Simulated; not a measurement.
Computed results, one entry a study.

```json
{"subject": "Simulated STM of Rh(221)", "lattice_ang": [[2.687, 0.0, 0.0], [0.0, 8.061, 0.0], [0.0, 0.0, 25.8667]], "atoms": [["Rh", 0.5, 0.8333, 0.3286], ["Rh", 0.0, 0.1111, 0.3531], ["Rh", 0.5, 0.3889, 0.3776], ["Rh", 0.0, 0.6667, 0.4021], ["Rh", 0.5, 0.9444, 0.4265], ["Rh", 0.0, 0.2242, 0.4501], ["Rh", 0.5, 0.5009, 0.4752], ["Rh", 0.0, 0.7782, 0.4995], ["Rh", 0.5, 0.0549, 0.5231], ["Rh", 0.0, 0.3308, 0.5475], ["Rh", 0.5, 0.6103, 0.5717], ["Rh", 0.0, 0.8919, 0.5981], ["Rh", 0.5, 0.1683, 0.6207], ["Rh", 0.0, 0.4429, 0.6442], ["Rh", 0.5, 0.7166, 0.6662]], "method": "plane-wave DFT, PBE-D3(BJ), built-in PAW; Tersoff-Hamann images (and 3 further levels or steps)", "program": "unnamed code", "settings_of_one_run": "cutoff 420 eV, 22×8×1 k-mesh, Fermi-Dirac occupations, smearing width 0.05 eV, surface Rh(221), biases (-0.3, -1, -2, 0.3, 1, 2) V, heights (3.5) Å, PAW set soft 2", "cost": "6 runs, 31 min in all on 4 threads of Arm Neoverse V1, shared host (the runs of this entry)", "notes": "The program’s warnings: xc potential rough in thin density. The in-plane cell was held at the value typed in, not relaxed. Spin-orbit coupling is left out, which matters for the bands of elements this heavy.", "results": {"work_function": "4.87 eV", "filled_states_sample_bias_minus_0p3_v_setpoint_the_mean_density_at_3p5_a": "corrugation 1.0 Å, highest over Rh", "filled_states_sample_bias_minus_1_v_setpoint_the_mean_density_at_3p5_a": "corrugation 0.96 Å, highest over Rh", "filled_states_sample_bias_minus_2_v_setpoint_the_mean_density_at_3p5_a": "corrugation 0.89 Å, highest over Rh", "empty_states_sample_bias_plus_0p3_v_setpoint_the_mean_density_at_3p5_a": "corrugation 1.2 Å, highest over Rh", "empty_states_sample_bias_plus_1_v_setpoint_the_mean_density_at_3p5_a": "corrugation 1.1 Å, highest over Rh", "empty_states_sample_bias_plus_2_v_setpoint_the_mean_density_at_3p5_a": "corrugation 1.1 Å, highest over Rh"}}
```

[Logs are printed without paths, hosts, clocks, repeated set-up lines and the standing remarks that a program may print on its own settings, such as how far it seeks lower states.]

[Hosts, paths, dates, database ids (printed as entryN), source tags and the programs' standing remarks are cut or masked in the printed files.]
